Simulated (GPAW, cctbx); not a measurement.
# Reading charge transfer from structure factors

CsHgCl3, Pm-3m (no. 221), a = 5.4067 Å, b = 5.4067 Å, c = 5.4067 Å, α = 90.00°, β = 90.00°, γ = 90.00°.

```csv
atom,mult.,x,y,z
Hg1,1,1/2,1/2,1/2
Cs1,1,0,0,0
Cl1,3,0,1/2,1/2
```

The structure was built from the perovskite structure type, with a starting volume within about 10 % of a database entry's, and then relaxed; it need not be the stable form.

Absolute values of the static structure factors of the conventional cell from DFT (PBE, GPAW) against free spherical atoms, in electrons:

```csv
hkl,d (Å),free atoms,crystal
010,5.407,40.88,40.75
011,3.823,108.10,107.70
111,3.122,15.06,15.57
020,2.703,151.62,151.83
021,2.418,35.82,35.90
121,2.207,96.79,96.91
022,1.912,134.26,134.24
122,1.802,32.71,32.79
030,1.802,32.71,32.68
031,1.710,89.27,89.34
```

**Question.** Which way does charge move, and which reflections show it best?

Project each element's phase sum on the total phase. At low angle |F| should rise if density moves to atoms that scatter in phase and fall if it moves to atoms that scatter against it.

| hkl | Hg in phase | Cs in phase | Cl in phase | change (e) | (%) |
| --- | --- | --- | --- | --- | --- |
| 010 | +1.0 | -1.0 | +1.0 | -0.13 | -0.3 |
| 011 | +1.0 | +1.0 | -1.0 | -0.40 | -0.4 |
| 111 | -1.0 | +1.0 | +3.0 | +0.51 | +3.4 |
| 020 | +1.0 | +1.0 | +3.0 | +0.21 | +0.1 |
| 021 | +1.0 | -1.0 | +1.0 | +0.08 | +0.2 |
| 121 | +1.0 | +1.0 | -1.0 | +0.12 | +0.1 |
| 022 | +1.0 | +1.0 | +3.0 | -0.02 | 0.0 |
| 122 | +1.0 | -1.0 | +1.0 | +0.08 | +0.2 |

Low-angle reflections that set elements apart and change by more than 0.05 e: 010, 011, 111, 021, 121 and 122. The real-space density gives Voronoi charges Hg +0.52, Cs +0.15, Cl -0.23 e. The signs that these charges predict hold for 010, 011 and 111 and fail for 021, 121 and 122, so the simple rule can't give the direction here. The reflections see the density near the nuclei and the atoms' change of size and shape; Voronoi cells count what crosses the midplanes.

Wall times of the underlying runs (CsHgCl3), on shared hosts:

| program | run | level | atoms | k-mesh | cutoff | hardware | wall time |
| --- | --- | --- | --- | --- | --- | --- | --- |
| GPAW | relaxation | PBE | 5 | 3×3×3 | 570 eV | 4 MPI ranks of Intel Xeon Platinum 8488C (Sapphire Rapids) | 18 s |
| GPAW | SCF and density | PBE | 5 | 4×4×4 | 450 eV | 4 MPI ranks of Intel Xeon Platinum 8488C (Sapphire Rapids) | 8.3 s |
| cctbx | structure factors | – | – | – | – | 1 thread of Intel Xeon Platinum 8488C (Sapphire Rapids) | 0.27 s |

Each time is that of one step. Some steps read the files of earlier runs, which need not all be listed here.

[Outputs are excerpts: Python notices, other lines and further rows are left out; steps that failed or that the build refused (PBEsol, TPSS) are not shown.]

[Logs are printed without paths, hosts, clocks, repeated set-up lines and the standing remarks that a program may print on its own settings, such as how far it seeks lower states.]
